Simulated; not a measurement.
# CH3 on W(110), longbridge start, 2x2 cell: photoemission fingerprints, part 3 of 3

Wanted: core-level shifts and unfolded surface bands for CH3 on W(110), longbridge start, 2x2 cell. Spin–orbit coupling is left out of the bands throughout.

DFT, PBE, plane-wave PAW, scalar-relativistic; PAW set soft_1.

So far, work function, upper face (eV): step 2 (the clean face) 4.85; step 3 (relaxing the atoms) 3.68; step 4 (bands by layer) 3.68.

**5. Before relaxation**

The unrelaxed cell shows how much of the result comes from relaxation.

input.yaml reads:

```yaml
crystal:
  lattice:
    - [6.34, 0.0, 0.0]
    - [3.17, 4.4830569927, 0.0]
    - [0.0, 0.0, 23.1845854891]
  atoms:
    - { symbol: H, position: [0.41407803, 0.0, 0.676509205] }
    - { symbol: H, position: [0.070322814, 0.198525248, 0.676509205] }
    - { symbol: H, position: [0.26925429, 0.801474752, 0.676509205] }
    - { symbol: C, position: [0.250553643, 0.0, 0.660981646] }
    - { symbol: W, position: [0.0, 0.0, 0.61353633] }
    - { symbol: W, position: [0.5, 0.0, 0.61353633] }
    - { symbol: W, position: [0.0, 0.5, 0.61353633] }
    - { symbol: W, position: [0.5, 0.5, 0.61353633] }
    - { symbol: W, position: [0.75, 0.5, 0.516854485] }
    - { symbol: W, position: [0.25, 0.5, 0.516854485] }
    - { symbol: W, position: [0.75, 0.0, 0.516854485] }
    - { symbol: W, position: [0.25, 0.0, 0.516854485] }
    - { symbol: W, position: [0.0, 0.0, 0.42017264] }
    - { symbol: W, position: [0.5, 0.0, 0.42017264] }
    - { symbol: W, position: [0.0, 0.5, 0.42017264] }
    - { symbol: W, position: [0.5, 0.5, 0.42017264] }
    - { symbol: W, position: [0.75, 0.5, 0.323490795] }
    - { symbol: W, position: [0.25, 0.5, 0.323490795] }
    - { symbol: W, position: [0.75, 0.0, 0.323490795] }
    - { symbol: W, position: [0.25, 0.0, 0.323490795] }
kpoints:
  mp_grid: { grid: [8, 8, 1] }
scf:
  occupations: { method: fermi_dirac, width: 0.05 }
  n_extra_bands: 18
hamiltonian:
  xc: pbe
  pseudopotentials: { kind: paw, paw: { folder: soft_1 } }
output:
  forces: true
  write_potential: true
  volumetric_format: []
  dos:
    projected:
      site_lists:
        adsorbate: [0, 1, 2, 3]
        layer_1: [4, 5, 6, 7]
        layer_2: [8, 9, 10, 11]
        layer_3: [12, 13, 14, 15]
        other_layers: [16, 17, 18, 19]
    de: 0.05
    e_range: [-30, 12]
    method: { smearing: { sigma: 0.15, scheme: gaussian } }
  eigenstates:
    kpoints:
      - [0.0, 0.0, 0.0]
      - [-0.125, 0.0, 0.0]
      - [-0.25, 0.0, 0.0]
      - [-0.375, 0.0, 0.0]
      - [0.5, 0.0, 0.0]
      - [0.375, 0.0, 0.0]
      # [... 26 more points ...]
      - [-0.14285714, 0.14285714, 0.0]
      - [-0.07142857, 0.07142857, 0.0]
    e_range: [-8.0, 4.0]
    unfold:
      supercell_matrix: [[2, 0, 0], [0, 2, 0], [0, 0, 1]]
      layers:
        axis: 3
        edges: [0.150962, 0.434804, 0.434904, 0.565094, 0.565194, 0.849036]
efield:
  axis: 3
  dipole_correction: true
```

The run is started by

```
dft run input.yaml --threads 8 --pin off --max-ram 40960MiB --backend cuda --events-out ev --progress --plain --runs-dir out
```

It took 7.5 s on 1 × NVIDIA GB200 with 8 threads of Arm Neoverse V2, shared host; peak memory 3.3 GiB; 26 s of CPU time.

Numbers from this step:

- free energy: -166458.6847 eV
- energy at zero smearing: -166458.6337 eV
- smearing term TS: 0.1019 eV
- Fermi energy: 6.321 eV
- share of occupied states in no projected shell: 0.0223 of the occupied states in the window
- DOS at the Fermi level: 12.55 states/eV/cell
- work function, upper face: 3.761 eV
- work function, lower face: 4.956 eV

A(k,E), total over k along the path and E. Zero: Fermi level.

Ten even steps from '_' (0.09 eV⁻¹) to '@' (4.81 eV⁻¹), each cell a mean:
```
::::==++++==--++::++++++==::::==++++--==**++====------::----
::....==::::==++==**++++++::..::--::----++**++==--::::::----
::::..--::::--==##**++--::--....--::------**++====::::----::
..::....==------##++==::..::::__::==------++::::--==::----..
..::....--==--==****--::....::__..--====++::....--==++--....
..::::..====++####%%--......::....====++**::....++..::::....
--::----==**%%@@@@==::::::--::----==##%%##**==++--::::--::--
----==****##**##@@::..::----====****####%%%%**++::::--====--
..::++%%##++====++++::::::..--######====++####==------==--..
::--++##++--------====::..::==****==------++##**==++**++==::
++**##++------::::::------++**##++--------==****++======++++
##**==::------..__::::..--##**----------....::==++++********
--::..........____::::--::--::..........__..::--==****++----
::::::..________..------::::::::..________..----**%%##====::
====----..______::--==--====----::________::::==**==--==--==
::::..::::____..::::====::::::..--..____..::..==::..__--::..
::::....::....::..::::++++::::....--....--..::..______..--::
++==--::..--::::....::--==++==::....----::..::..________::==
....::......::........__....::........::......____________..
____........__......__________::....____......______________
______::..::::......__________..::..::::......______________
______..........::______________............________________
```
Columns: k along the path (Å⁻¹) from 0 to 6.15 (not evenly spaced); rows upwards: E (eV) from -7.7 to 1.40.

Peaks of A(k,E) at the labelled points: for each region the eleven nearest the zero at most, each over 6 % of that point's highest, less those above the energy where the solved bands run out; weight and spread sum the levels within three half widths or 0.3 eV, so near peaks share levels. Peaks of the spectral function, the first 40 of 153 rows:

| point | weight on | E (eV) | A (1/eV) | weight near the peak | rms spread of levels (eV) |
| --- | --- | --- | --- | --- | --- |
| (½,0) | total | -5.84 | 3.158 | 2.033 | 0.08 |
| (½,0) | total | -4.66 | 2.949 | 1.834 | 0.065 |
| (½,0) | total | -3.38 | 3.588 | 3.892 | 0.245 |
| (½,0) | total | -2.34 | 1.087 | 0.722 | 0.349 |
| (½,0) | total | -1.44 | 2.28 | 2.018 | 0.234 |
| (½,0) | total | 0.18 | 1.272 | 1.502 | 0.295 |
| (½,0) | total | 0.68 | 1.781 | 1.925 | 0.345 |
| (½,0) | top | -7.22 | 0.088 | 0.036 | 0 |
| (½,0) | top | -5.86 | 0.382 | 0.246 | 0.138 |
| (½,0) | top | -4.66 | 0.915 | 0.608 | 0.078 |
| (½,0) | top | -3.46 | 0.932 | 0.934 | 0.25 |
| (½,0) | top | -2.34 | 0.363 | 0.248 | 0.33 |
| (½,0) | top | -1.46 | 0.553 | 0.528 | 0.277 |
| (½,0) | top | 0.16 | 0.647 | 0.64 | 0.307 |
| (½,0) | top | 0.6 | 0.499 | 0.604 | 0.31 |
| (½,0) | middle | -5.84 | 1.673 | 1.091 | 0.063 |
| (½,0) | middle | -4.64 | 0.581 | 0.327 | 0.07 |
| (½,0) | middle | -3.44 | 1.432 | 1.315 | 0.222 |
| (½,0) | middle | -2.34 | 0.289 | 0.164 | 0.338 |
| (½,0) | middle | -1.42 | 0.876 | 0.762 | 0.21 |
| (½,0) | middle | 0.18 | 0.26 | 0.237 | 0.268 |
| (½,0) | middle | 0.68 | 0.326 | 0.341 | 0.364 |
| (½,0) | bottom | -5.82 | 1.112 | 0.694 | 0.073 |
| (½,0) | bottom | -4.66 | 1.451 | 0.897 | 0.051 |
| (½,0) | bottom | -3.12 | 1.645 | 1.568 | 0.193 |
| (½,0) | bottom | -2.36 | 0.437 | 0.552 | 0.288 |
| (½,0) | bottom | -1.44 | 0.853 | 0.728 | 0.222 |
| (½,0) | bottom | 0.68 | 0.967 | 0.889 | 0.267 |
| Γ | total | -7.22 | 1.381 | 0.733 | 0 |
| Γ | total | -6.1 | 2.145 | 1.545 | 0.137 |
| Γ | total | -3.4 | 1.893 | 2.136 | 0.321 |
| Γ | total | -2.8 | 1.958 | 1.922 | 0.349 |
| Γ | total | -2.1 | 2.358 | 2.6 | 0.291 |
| Γ | total | -1.44 | 4.85 | 4.051 | 0.193 |
| Γ | total | -0.8 | 2.505 | 3.26 | 0.356 |
| Γ | total | -0.38 | 1.901 | 2.213 | 0.309 |
| Γ | total | 0.6 | 2.227 | 1.712 | 0.173 |
| Γ | top | -7.24 | 0.29 | 0.556 | 0.256 |
| Γ | top | -5.98 | 0.462 | 0.384 | 0.202 |
| Γ | top | -4.64 | 0.096 | 0.026 | 0.077 |

From the Fermi level. Planar mean, electrostatic potential against z:

| z (Å) | planar mean, electrostatic potential (eV) |
| --- | --- |
| 0.0 | 4.36 |
| 0.5 | 4.62 |
| 1.0 | 4.87 |
| 1.5 | 4.96 |
| 2.0 | 4.96 |
| 2.5 | 4.96 |
| 3.0 | 4.96 |
| 3.5 | 4.95 |
| 4.0 | 4.94 |
| 4.5 | 4.91 |
| 5.0 | 4.78 |
| 5.5 | 4.37 |
| 6.0 | 2.95 |
| 6.5 | -1.57 |
| 7.0 | -12.9 |
| 7.5 | -18.1 |
| 8.0 | -13.1 |
| 8.5 | -3.30 |
| 9.0 | -7.73 |
| 9.5 | -17.4 |
| 10.0 | -17.4 |
| 10.5 | -7.51 |
| 11.0 | -3.58 |
| 11.5 | -13.7 |
| 12.0 | -18.6 |
| 12.5 | -13.1 |
| 13.0 | -3.27 |
| 13.5 | -8.07 |
| 14.0 | -17.4 |
| 14.5 | -17.3 |
| 15.0 | -9.02 |
| 15.5 | -3.58 |
| 16.0 | 0.854 |
| 16.5 | 3.16 |
| 17.0 | 3.61 |
| 17.5 | 3.72 |
| 18.0 | 3.75 |
| 18.5 | 3.76 |
| 19.0 | 3.76 |
| 19.5 | 3.76 |
| 20.0 | 3.76 |
| 20.5 | 3.76 |
| 21.0 | 3.76 |
| 21.5 | 3.76 |
| 22.0 | 3.76 |
| 22.5 | 4.01 |
| 23.0 | 4.26 |

Levels are drawn here with a half width of 0.2 eV, so heights of A(k,E) don't compare between steps with other widths.

Side by side:

| quantity | this run | base run | difference |
| --- | --- | --- | --- |
| work function, upper face (eV) | 3.7612 | 3.6846 | 0.0766 |
| work function, lower face (eV) | 4.9562 | 4.9175 | 0.0387 |
| DOS at the Fermi level (states/eV/cell) | 12.546 | 12.026 | 0.520 |

One result that differs is the work function, upper face, 3.76 eV against 3.68 eV.

**6. Constant-energy maps**

Analysers record intensity over the zone at fixed energy, so the same weights are taken on a square grid of wave vectors.

input.yaml reads:

```yaml
crystal:
  lattice:
    - [6.34, 0.0, 0.0]
    - [3.17, 4.4830569927, 0.0]
    - [0.0, 0.0, 23.1845854891]
  atoms:
    - { symbol: H, position: [0.4108253183, -0.0409122073, 0.7036655273] }
    - { symbol: H, position: [0.1297199139, -0.041004063, 0.7036620649] }
    - { symbol: H, position: [0.4409605331, 0.6176489387, 0.7124861964] }
    - { symbol: C, position: [0.3352347671, -0.1708493701, 0.6870335888] }
    - { symbol: W, position: [-0.0001889755, 0.0063005321, 0.6134351338] }
    - { symbol: W, position: [0.493869903, 0.0062495741, 0.6135104022] }
    - { symbol: W, position: [-0.0052921116, 0.5105332484, 0.6108943925] }
    - { symbol: W, position: [0.5037400283, 0.4925734551, 0.6134033569] }
    - { symbol: W, position: [0.7489198415, 0.5012333994, 0.5183466251] }
    - { symbol: W, position: [0.2500430076, 0.501071503, 0.5183944104] }
    - { symbol: W, position: [0.7478859054, 0.0040365203, 0.5172338073] }
    - { symbol: W, position: [0.2500395525, -0.0001108902, 0.517934945] }
    - { symbol: W, position: [0.0, 0.0, 0.42017264] }
    - { symbol: W, position: [0.5, 0.0, 0.42017264] }
    - { symbol: W, position: [0.0, 0.5, 0.42017264] }
    - { symbol: W, position: [0.5, 0.5, 0.42017264] }
    - { symbol: W, position: [0.75, 0.5, 0.323490795] }
    - { symbol: W, position: [0.25, 0.5, 0.323490795] }
    - { symbol: W, position: [0.75, 0.0, 0.323490795] }
    - { symbol: W, position: [0.25, 0.0, 0.323490795] }
kpoints:
  mp_grid: { grid: [8, 8, 1] }
scf:
  occupations: { method: fermi_dirac, width: 0.05 }
  n_extra_bands: 19
hamiltonian:
  xc: pbe
  pseudopotentials: { kind: paw, paw: { folder: soft_1 } }
output:
  forces: true
  write_potential: true
  volumetric_format: []
  eigenstates:
    kpoints:
      - [0.2462844, -0.116922, 0.0]
      - [0.3924274, -0.0438504, 0.0]
      - [-0.4614296, 0.029221, 0.0]
      - [-0.3152866, 0.1022924, 0.0]
      - [-0.1691438, 0.175364, 0.0]
      - [-0.0230008, 0.2484354, 0.0]
      # [... 305 more points ...]
      - [-0.146143, -0.0730714, 0.0]
      - [0.0, 0.0, 0.0]
    e_range: [-3.0, 1.5]
    unfold:
      supercell_matrix: [[2, 0, 0], [0, 2, 0], [0, 0, 1]]
      layers:
        axis: 3
        edges: [0.150962, 0.434968, 0.435068, 0.565797, 0.565897, 0.885013]
efield:
  axis: 3
  dipole_correction: true
```

The job ended after 22 s (1 × NVIDIA GB200 with 8 threads; peak memory 11 GiB).

Numbers from this step:

```yaml
free_energy: -166463.0092 eV
energy_at_zero_smearing: -166462.9598 eV
smearing_term_ts: 0.09878 eV
fermi_energy: 6.329 eV
work_function_upper_face: 3.685 eV
work_function_lower_face: 4.918 eV
```

A(k, E = +0.00 eV), top over kx and ky. Zero: Fermi level; centre [0, 0, 0]; axes [1, 0, 0], [0, 1, 0].

Values in eV⁻¹, 12 rows by 16 columns, each cell a mean:
```
0.38 0.39 0.51 0.44 0.48 0.81 0.82 0.77 0.77 0.83 0.82 0.48 0.44 0.51 0.39 0.38
0.66 0.24 0.60 0.17 0.35 0.75 0.36 0.48 0.48 0.36 0.75 0.35 0.17 0.60 0.24 0.66
0.65 0.19 0.15 0.51 0.43 1.01 0.78 0.40 0.40 0.77 1.01 0.43 0.51 0.15 0.19 0.65
0.54 0.12 0.60 0.46 0.49 0.14 0.76 0.62 0.62 0.77 0.14 0.48 0.46 0.60 0.12 0.54
0.99 0.80 0.59 0.40 0.41 0.17 0.49 0.76 0.76 0.50 0.17 0.41 0.40 0.59 0.81 0.99
0.56 0.47 0.63 0.27 0.34 0.39 0.63 0.38 0.38 0.63 0.39 0.34 0.27 0.62 0.47 0.56
0.56 0.47 0.62 0.27 0.34 0.39 0.63 0.38 0.38 0.63 0.39 0.34 0.27 0.63 0.47 0.56
0.99 0.81 0.59 0.40 0.41 0.17 0.50 0.76 0.76 0.49 0.17 0.41 0.40 0.59 0.80 0.99
0.54 0.12 0.60 0.46 0.48 0.14 0.77 0.62 0.62 0.76 0.14 0.49 0.46 0.60 0.12 0.54
0.65 0.19 0.15 0.51 0.43 1.01 0.77 0.40 0.40 0.78 1.01 0.43 0.51 0.15 0.19 0.65
0.66 0.24 0.60 0.17 0.35 0.75 0.36 0.48 0.48 0.36 0.75 0.35 0.17 0.60 0.24 0.66
0.38 0.39 0.51 0.44 0.48 0.82 0.83 0.77 0.77 0.82 0.81 0.48 0.44 0.51 0.39 0.38
```
Columns: kx (Å⁻¹) from -1.74 to 1.74; rows upwards: ky (Å⁻¹) from -1.74 to 1.74.

A(k, E = -0.50 eV), top over kx and ky. Zero: Fermi level; centre [0, 0, 0]; axes [1, 0, 0], [0, 1, 0].

Ten even steps from '0' (0.03 eV⁻¹) to '9' (3.11 eV⁻¹):
```
0000131101710171011310000
0000001106100016011000000
0010401120400040211040100
0010141221400041221410100
2000023005000005003200002
0001225100026200015221000
0010001100021200011000100
0000000501061601050000000
0000000100015100010000000
1000601000011100001060001
2900110000061600000110092
0031220000011100000221300
0083201000010100001023800
0031220000011100000221300
2900110000061600000110092
1000601000011100001060001
0000000100015100010000000
0000000501061601050000000
0010001100021200011000100
0001225100026200015221000
2000023005000005003200002
0010141221400041221410100
0010401120400040211040100
0000001106100016011000000
0000131101710171011310000
```
Columns: kx (Å⁻¹) from -1.74 to 1.74; rows upwards: ky (Å⁻¹) from -1.74 to 1.74.

Levels are drawn here with a half width of 0.05 eV, so heights of A(k,E) don't compare between steps with other widths.

In the map at +0.00 eV the intensity peaks 0.58 Å⁻¹ from the map's centre (the map runs past the first zone), and 17 % of the points pass 30 % of that peak; the grid step of 0.14 Å⁻¹ is coarse against sharp contours.

**7. Outcome**

```yaml
work_function: 3.68 eV (other face 4.92 eV)
change_from_the_clean_face: -1.16 eV
w_5d_centre_of_the_filled_part_above_minus_10_ev_from_the_plotted_curve_layer_1: -2.65 eV
w_5d_centre_of_the_filled_part_above_minus_10_ev_from_the_plotted_curve_layer_3: -3.18 eV
```

The Fermi level of CH3 on W(110), longbridge start, 2x2 cell lies 3.68 eV (other face 4.92 eV) below the vacuum, a change of -1.16 eV from the clean face. Only the strongest levels a point were stored, too few to count surface states. The group slid 0.8 Å sideways from its starting site. After relaxation C4 stands 1.72 Å above the top layer, bonded to 3 W atoms at 2.28 to 2.45 Å. The bare lower face differs from the lower face of the clean 1×1 slab by 0.00 eV, a measure of the error from mesh and slab. A full set of core levels wasn't obtained in this session. At 21.2 eV the valence spectrum has its highest listed peaks within 10.8 eV at 1.9 eV (W 5d), 2.6 eV (W 5d) and 4.3 eV (W 5d). At 1486.7 eV the valence spectrum has its highest listed peaks within 13 eV at 1.9 eV (W 5d), 2.6 eV (W 5d) and 4.3 eV (W 5d). The shell named is the one with most of the intensity, cross sections included, not always the one with most states there. With the starting positions, the work function moves from 3.68 to 3.76 eV. Spin–orbit coupling is left out, which matters for the heavy atoms here. The slab's own atoms span 6.7 Å, so bulk bands appear as a few quantum-well levels, and states of the two faces can mix. The program warns of density or levels in the vacuum in some of these runs, so vacuum levels and energy differences can be a little off.

[Logs are printed without paths, hosts, clocks, repeated set-up lines and the standing remarks that a program may print on its own settings, such as how far it seeks lower states.]

[Hosts, paths, dates, database ids (printed as entryN), source tags and the programs' standing remarks are cut or masked in the printed files.]

[Maps of the electrostatic potential energy from the program leave out the sawtooth potential of an applied field or a dipole correction, so their vacuum need not be flat; work functions include it.]
